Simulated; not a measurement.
# Quasiparticle gap of TeWS (2H monolayer), part 2 of 2

Aim: the quasiparticle gap of TeWS (2H monolayer), starting from PBE.

PBE, then G0W0 on it, plane waves, PAW. Known limits of the many-body steps: not at the basis limit; coarse mesh for a sheet; no spin-orbit coupling.

So far. Step 3 (Bands along the symmetry lines): The gap is indirect, with the least direct gap 0.33 eV higher.

## (4) G0W0 on the 6×6×1 mesh

G0W0 replaces the xc potential by the self-energy, built once from these orbitals. Only a window of levels is corrected, while the sums run over the empty bands that the input names. This step takes PAW set soft_1 files.

This step: G0W0 on PBE, plane waves, PAW; PAW set soft_1.

Input file input.yaml:

```yaml
crystal:
  lattice:
    - [3.3292565399, 0.0, 0.0]
    - [-1.6646282699, 2.8832207392, 0.0]
    - [0.0, 0.0, 30.0]
  atoms:
    - { symbol: W, position: [0.3333333333, 0.6666666667, 0.5071854417] }
    - { symbol: S, position: [0.6666666667, 0.3333333333, 0.5567934964] }
    - { symbol: Te, position: [0.6666666667, 0.3333333333, 0.4432065036] }
  periodic: [true, true, false]
kpoints:
  mp_grid: { grid: [6, 6, 1] }
hamiltonian:
  xc: pbe
  pseudopotentials: { kind: paw, paw: { folder: soft_1 } }
scf:
  occupations: { method: fixed }
  convergence: { dr2_threshold: 1.0e-10 }
gw:
  n_empty_bands: 342
  ecut_chi: 65.0
  qp_bands: [v2, c2]
  qp_kpoints: band_edges
  screening: { model: contour_deformation }
```

Command:

```sh
> dft run input.yaml --threads 4 --pin off --max-ram 17510MiB --backend cpu --events-out ev --progress --plain --runs-dir out
```

Numbers of over 12 decimals in the logs are rounded to 6 here.

What it wrote:

```text
[...]
Crystal: 3 atoms, lattice volume = 287.969 Å³
Basis set: ecut = 420 eV, 5705 PW (Γ)
Bands: 22, of which v1, the nominal top of the filled ones, is band 18 counted from 1 (17 counted from 0)
Symmetry: 6 space group operations
[...]
k-points: 7 of 36 (time reversal used)
[...]
SCF iter   1: F=—  HF=-18269.649762 eV  |F-HF|=—  |Δ(HF+E_count)|=         —  Δρ=1.73e-2  dr2=3.63e0  ethr=3.10e-3  ⟨swp⟩=7.3  Hψ=923  notcnv=0  defer=14
[...]
SCF iter  14: F=-18269.138907 eV  HF=-18269.138907 eV  |F-HF|=3.64e-11  |Δ(HF+E_count)|=  3.64e-12  Δρ=3.06e-8  dr2=4.50e-12  ethr=1.00e-12  ⟨swp⟩=11.6  Hψ=912  notcnv=0
SCF 1 converged in 14 iterations: F = -18269.138907 eV  dr2 = 4.50e-12
[...]
G₀W₀ screening: q 1/7
[... further progress lines ...]
SCF converged after 14 iterations
Free energy (F): -18269.138907 eV
[...]
Internal energy: -18269.138907 eV  (E = F + TS)
E sigma→0 (E₀):  -18269.138907 eV
Fermi energy:    -5.040482 eV
[...]
--- Band table (eV; the first three rows and the last of 7) ---
  k-point 0: bands = [... 14 lower, -7.8087, -5.8756, -5.8756, -5.0405, -2.2732 (-2.2732°), -2.2732 (-2.2732°), -1.4334, -1.2295]
  k-point 1: bands = [... 14 lower, -7.7309, -6.6025, -6.1314, -5.3092, -2.9608, -2.3173, -2.2892, -1.3415]
  k-point 2: bands = [... 14 lower, -8.0009, -7.2185, -6.0938, -5.9093, -3.4127, -2.7988, -1.6508, -0.8979]
  k-point 6: bands = [... 14 lower, -8.6824, -8.5127, -7.2453, -5.2909, -3.6182, -2.5827, -1.6384, -0.3215]
  ° read free of the cell's end (the report's vacuum.weakly_bound_levels)
--- G₀W₀: contour deformation, 7 samples at zero and on the imaginary axis and 2 off it, 36 q-points, 342 empty bands' worth ---
  eigenvalues of the whole cell's RPA ε∞ on this k-mesh (on a slab, of 1 + 4πα/V) = 1.1844, 4.4841, 4.4841; static W/v taken at q = 0 is 0.432544
  gw.qp_kpoints: band_edges: 7 of 7 stored k-points solved, in 1 pass; an edge of the gap read off the rows below is read off those points alone
    ik  band        ε_KS         Σx   Σc(E_QP)       V_xc       Z   E_QP_lin       E_QP  E_QP is
     0    17     -5.8756   -19.7019     1.0630   -18.5785  0.7247    -5.9360    -5.9359  root
     0    18     -5.0405   -17.6690     0.8818   -16.6345  0.7239    -5.1938    -5.1932  root
     0    19     -2.2732   -13.7759    -3.8014   -18.2057  0.7160    -1.6300    -1.6448  root
     0    20     -2.2732   -13.7759    -3.8014   -18.2057  0.7160    -1.6300    -1.6448  root
     1    17     -6.1314   -19.2943     1.1939   -17.9965  0.7223    -6.2356    -6.2353  root
     1    18     -5.3092   -18.3375     1.1269   -17.0755  0.7200    -5.4448    -5.4443  root
     1    19     -2.9608   -12.4868    -3.4553   -16.4514  0.7367    -2.4424    -2.4515  root
     1    20     -2.3173   -13.2435    -3.9307   -17.7705  0.7243    -1.7076    -1.7211  root
     2    17     -6.0938   -18.1254     1.4773   -16.4745  0.7095    -6.2685    -6.2673  root
     2    18     -5.9093   -18.3847     1.2971   -16.9034  0.7327    -6.0945    -6.0935  root
     2    19     -3.4127   -13.1059    -3.5639   -17.1849  0.7314    -2.8893    -2.8977  root
     2    20     -2.7988   -14.9052    -3.7875   -19.2781  0.7167    -2.2002    -2.2134  root
     3    17     -5.9717   -17.6193     1.4599   -15.9285  0.7184    -6.2044    -6.2026  root
     3    18     -5.6878   -17.5728     1.3586   -15.9796  0.7409    -5.9239    -5.9224  root
     3    19     -2.8942   -12.5342    -3.8701   -16.8890  0.7242    -2.4000    -2.4095  root
     3    20     -2.7430   -16.3108    -4.1848   -21.1355  0.7058    -2.0860    -2.1030  root
     4    17     -6.7269   -17.6897     1.6388   -15.7704  0.7226    -7.0095    -7.0074  root
     4    18     -5.5021   -18.6900     1.2053   -17.3504  0.7222    -5.6370    -5.6365  root
     4    19     -3.6703   -13.1612    -3.2663   -16.9354  0.7366    -3.1552    -3.1625  root
     4    20     -2.7825   -14.0476    -3.9031   -18.5180  0.7193    -2.2026    -2.2152  root
     5    17     -7.0657   -18.1539     2.2090   -15.6282  0.7130    -7.3858    -7.3825  root
     5    18     -5.5197   -17.9435     0.9291   -16.8698  0.7252    -5.6648    -5.6643  root
     5    19     -3.3048   -13.7609    -3.5343   -17.8116  0.7266    -2.7797    -2.7885  root
     5    20     -2.5442   -15.6566    -4.2733   -20.5451  0.7028    -1.9104    -1.9291  root
     6    17     -7.2453   -18.8158     2.3294   -16.2028  0.7093    -7.5296    -7.5289  root
     6    18     -5.2909   -17.8059     0.5060   -17.1908  0.7274    -5.4002    -5.3999  root
     6    19     -3.6182   -15.2560    -3.5562   -19.3909  0.7210    -3.0293    -3.0394  root
     6    20     -2.5827   -13.0440    -3.7748   -17.3695  0.7269    -2.0205    -2.0319  root
```

It took 2.3 min on 4 threads of Arm Neoverse V2, shared host; peak memory 2.9 GiB.

This step gave:

* bands summed: 360
* plane waves in the screening matrix: 339
* q-points in the mesh: 36
* G0W0 gap on the mesh: 2.031 eV
* k of the valence top: 0, 0, 0
* k of the conduction bottom: 0.1667, 0.1667, 0
* starting gap on the mesh: 1.370 eV
* Z at the valence top: 0.7239
* Z at the conduction bottom: 0.7366
* least direct G0W0 gap on the computed points: 2.360 eV

The gap on the mesh goes from 1.37 eV to 2.03 eV, a correction of +0.66 eV. Between the two edge states, bare exchange in place of the xc potential would open the gap by 4.81 eV, and correlation takes back 4.15 eV. The start differs from the 1.35 eV found before because this mesh misses an edge.

Limits: finite bands, cutoff and mesh; coarse mesh for a sheet; no spin-orbit coupling. v1 is the top filled band, c1 the lowest empty one. Levels before and after the correction, in eV, zero at the valence-band top of each column:

```
           conduction bottom  valence top
Kohn-Sham               1.37         0.00
     G0W0               2.03         0.00
```

```
                        level  occupation  energy (eV)
Kohn-Sham                Γ v2           2       -0.835
Kohn-Sham                Γ v1           2        0.000
Kohn-Sham             Γ c1-c2           0        2.767
Kohn-Sham  (0.167 0.167 0) v2           2       -1.686
Kohn-Sham  (0.167 0.167 0) v1           2       -0.462
Kohn-Sham  (0.167 0.167 0) c1           0        1.370
Kohn-Sham  (0.167 0.167 0) c2           0        2.258
     G0W0                Γ v2           2       -0.743
     G0W0                Γ v1           2        0.000
     G0W0             Γ c1-c2           0        3.548
     G0W0  (0.167 0.167 0) v2           2       -1.814
     G0W0  (0.167 0.167 0) v1           2       -0.443
     G0W0  (0.167 0.167 0) c1           0        2.031
     G0W0  (0.167 0.167 0) c2           0        2.978
```

How the two edges are built up, in eV (the quasiparticle level is the starting level plus Σx plus Σc less Vxc):

```
 run               edge  start      Σx     Σc     Vxc     Z     QP
G0W0        valence top  -5.04  -17.67   0.88  -16.63  0.72  -5.19
G0W0  conduction bottom  -3.67  -13.16  -3.27  -16.94  0.74  -3.16
```

The mesh misses an edge: the PBE gap is 1.37 eV on it and 1.35 eV over path and its own mesh together. Taking the shift of +0.66 eV as rigid gives 2.01 eV for the zone.

## (5) Spin-orbit coupling

The many-body steps leave out spin-orbit coupling, so its effect is taken from a two-component run, with twice the bands.

This step: DFT, PBE with spin-orbit coupling, plane waves, PAW; PAW set soft_1.

Input file input.yaml:

```yaml
crystal:
  lattice:
    - [3.3292565399, 0.0, 0.0]
    - [-1.6646282699, 2.8832207392, 0.0]
    - [0.0, 0.0, 30.0]
  atoms:
    - { symbol: W, position: [0.3333333333, 0.6666666667, 0.5071854417] }
    - { symbol: S, position: [0.6666666667, 0.3333333333, 0.5567934964] }
    - { symbol: Te, position: [0.6666666667, 0.3333333333, 0.4432065036] }
  periodic: [true, true, false]
kpoints:
  mp_grid: { grid: [6, 6, 1] }
  band_path:
    path:
      - [0.0, 0.0, 0.0]
      - [0.5, 0.0, 0.0]
      - [0.3333333333, 0.3333333333, 0.0]
      - [0.2, 0.2, 0.0]
    npoints: 1
hamiltonian:
  xc: pbe
  pseudopotentials: { kind: paw_fr, paw: { folder: soft_1 } }
scf:
  occupations: { method: fixed }
  n_extra_bands: 10
magnetization:
  noncollinear: true
  spin_orbit: true
output:
  eigenvalues: true
  forces: true
  stress: true
```

What it wrote:

```text
[...]
non-collinear run that drives no moment, with spin-orbit: no starting moment large enough to seed its density (crystal.atoms[].spin), no starting occupations that ask for one, no magnetisation constraint and no magnetic field, so the semilocal B_xc is pinned to zero
Crystal: 3 atoms, lattice volume = 287.969 Å³
Basis set: ecut = 420 eV, 5705 PW (Γ), exchange–correlation on 48×48×432 points (8 copies of the dense FFT grid, shifted against one another)
Bands: 46, of which v1, the nominal top of the filled ones, is band 36 counted from 1 (35 counted from 0)
Symmetry: 6 space group operations + 6 with time reversal
[...]
k-points: 7 of 36 (time reversal used)
Projection manifold: j_resolved (fully-relativistic pseudo-atomic orbitals)
[...]
SCF iter   1: F=—  HF=-18296.990453 eV  |F-HF|=—  |Δ(HF+E_count)|=         —  Δρ=1.75e-2  dr2=3.55e0  dr2_m=0.00e0 (ungated)  ethr=3.10e-3  |M|=0.00e0 ∫|m|=0.00e0 μB  |m|>n=0.0e0 m-floor=0.0e0 τ_xc=0.0e0  β_m=0.30  ⟨swp⟩=7.9  Hψ=1879  notcnv=0  defer=39
[...]
spin=Noncollinear: Resta preconditioning applied to the charge; magnetization (m_x, m_y, m_z) channels mix plain (no charge-response kernel on spin).
SCF iter   2: F=—  HF=-18296.687611 eV  |F-HF|=—  |Δ(HF+E_count)|=   3.03e-1  Δρ=1.29e-2  dr2=1.88e0  dr2_m=0.00e0 (ungated)  ethr=3.10e-3  |M|=0.00e0 ∫|m|=0.00e0 μB  |m|>n=0.0e0 m-floor=0.0e0 τ_xc=0.0e0  β_m=0.27  ⟨swp⟩=5.6  Hψ=705  notcnv=0  defer=42
[...]
SCF iter  10: F=-18296.470991 eV  HF=-18296.470991 eV  |F-HF|=2.89e-8  |Δ(HF+E_count)|=   3.07e-7  Δρ=3.34e-6  dr2=5.36e-8  dr2_m=0.00e0 (ungated)  ethr=2.78e-10  |M|=0.00e0 ∫|m|=0.00e0 μB  |m|>n=0.0e0 m-floor=0.0e0 τ_xc=0.0e0  ⟨swp⟩=27.7  Hψ=3526  notcnv=0
SCF 1 converged in 10 iterations: F = -18296.470991 eV  dr2 = 5.36e-8
[...]
SCF converged after 10 iterations
Magnetization: |M| = 0.0000 μB,  M = (+0.0000, +0.0000, +0.0000) μB
Absolute magnetization: 0.0000 μB (∫|m|)
  site 0: m = (+0.0000, +0.0000, +0.0000) μB, |m| = 0.0000 μB  (R = 1.00 Å)
  site 1: m = (+0.0000, +0.0000, +0.0000) μB, |m| = 0.0000 μB  (R = 1.00 Å)
  site 2: m = (+0.0000, +0.0000, +0.0000) μB, |m| = 0.0000 μB  (R = 1.12 Å)
Free energy (F): -18296.470991 eV
[...]
Internal energy: -18296.470991 eV  (E = F + TS)
E sigma→0 (E₀):  -18296.470991 eV
Fermi energy:    -4.989793 eV
[...]
--- Forces (eV/Å), atoms counted from 1 ---
  atom   1  W     -0.00000000     0.00000000     0.03735895
  atom   2  S     -0.00000000     0.00000000     0.10937482
  atom   3  Te     0.00000000     0.00000000    -0.14673060
  max |Σ_I F_I| component: 3.17e-6 eV/Å
--- 2D stress c σ (N/m, compression-positive) ---
        1.864331       0.000000       0.000000
        0.000000       1.864331       0.000000
        0.000000       0.000000       0.000000
  P = ½ c Tr σ = 1.8643 N/m
--- Band table (eV; the first three rows and the last of 7) ---
  k-point 0: bands = [... 32 lower, -5.7610, -5.7610, -4.9898, -4.9898, -2.2922 (-2.2922°), -2.2922 (-2.2922°), -2.2431 (-2.2431°), -2.2431 (-2.2431°), ... 6 higher]
  k-point 1: bands = [... 32 lower, -6.1608, -6.0324, -5.3226, -5.2434, -3.0167, -2.9321, -2.4725, -2.3395, ... 6 higher]
  k-point 2: bands = [... 32 lower, -6.1606, -6.1012, -5.8612, -5.8065, -3.5396, -3.2490, -2.8107, -2.7821, ... 6 higher]
  k-point 6: bands = [... 32 lower, -7.2888, -7.2226, -5.4761, -5.0695, -3.6513, -3.6163, -2.5521, -2.5508, ... 6 higher]
  ° read free of the cell's end (the report's vacuum.weakly_bound_levels)
```

Wall time 13 s (4 threads); peak memory 1.3 GiB; 48 s of CPU time.

Numbers from this step:

```yaml
gap: 1.228 eV
valence_top_at: Γ
conduction_bottom_at: k = (0.200, 0.200, 0.000)
least_direct_gap: 1.418 eV
cell_height: 30 Å
thickness_between_outer_atoms: 3.408 Å
ionisation_potential_top_face: 5.708 eV
electron_affinity_top_face: 4.481 eV
```

The gap stands −0.12 eV against PBE.

With spin-orbit coupling the PBE gap goes from 1.347 eV to 1.228 eV, a change of −0.119 eV, read at the same corners and edge points and on the mesh. Added to the G0W0 gap, 2.007 eV (2.031 eV on the mesh, less 0.023 eV for edges off it), it gives 1.888 eV.

## (6) What came out

```
PBE gap                              : 1.35 eV, indirect
G0W0 gap on the mesh                 : 2.03 eV, from k = Γ to k = (0.167, 0.167, 0.000)
G0W0 gap over the zone (rigid shift) : 2.01 eV
with the spin-orbit change           : 1.89 eV
GW settings                          : 6×6×1 mesh, 342 empty bands, screening to 65 eV, PAW set soft_1 files
known limits                         : not at the basis limit; coarse mesh for a sheet
```

In words: The correction moves the gap on the mesh from 1.37 eV to 2.03 eV (+0.66 eV): the valence edge shifts by −0.15 eV and the conduction edge by +0.51 eV on the run's own scale; in a sheet such absolute shifts are far from their band limit. Z is 0.72 and 0.74 at the edges, as usual for well-defined quasiparticles. The GW step took 2.3 min, about 35 times the 4 s of the PBE step. The run is at finite bands, cutoff and mesh; with a second rung (159 bands and 36 eV gave 2.04 eV, 360 bands and 65 eV 2.03 eV), a line in one over the bands estimates the limit at 2.02 eV on this mesh. The mesh in the plane is coarse for a sheet; gap and any exciton binding can still move on denser ones.

[Paths, hosts, dates, memory and timing lines, banners, echoed tables and standing remarks are left out of the program output.]

[Logs are printed without paths, hosts, clocks, repeated set-up lines and the standing remarks that a program may print on its own settings, such as how far it seeks lower states.]

[Runs of the session that timed out or met a known fault of the program may be left out.]

[Cells called generated may have been cut or substituted from an entry of the Crystallography Open Database or the Materials Project.]

[Hosts, paths, dates, database ids (printed as entryN), source tags and the programs' standing remarks are cut or masked in the printed files.]
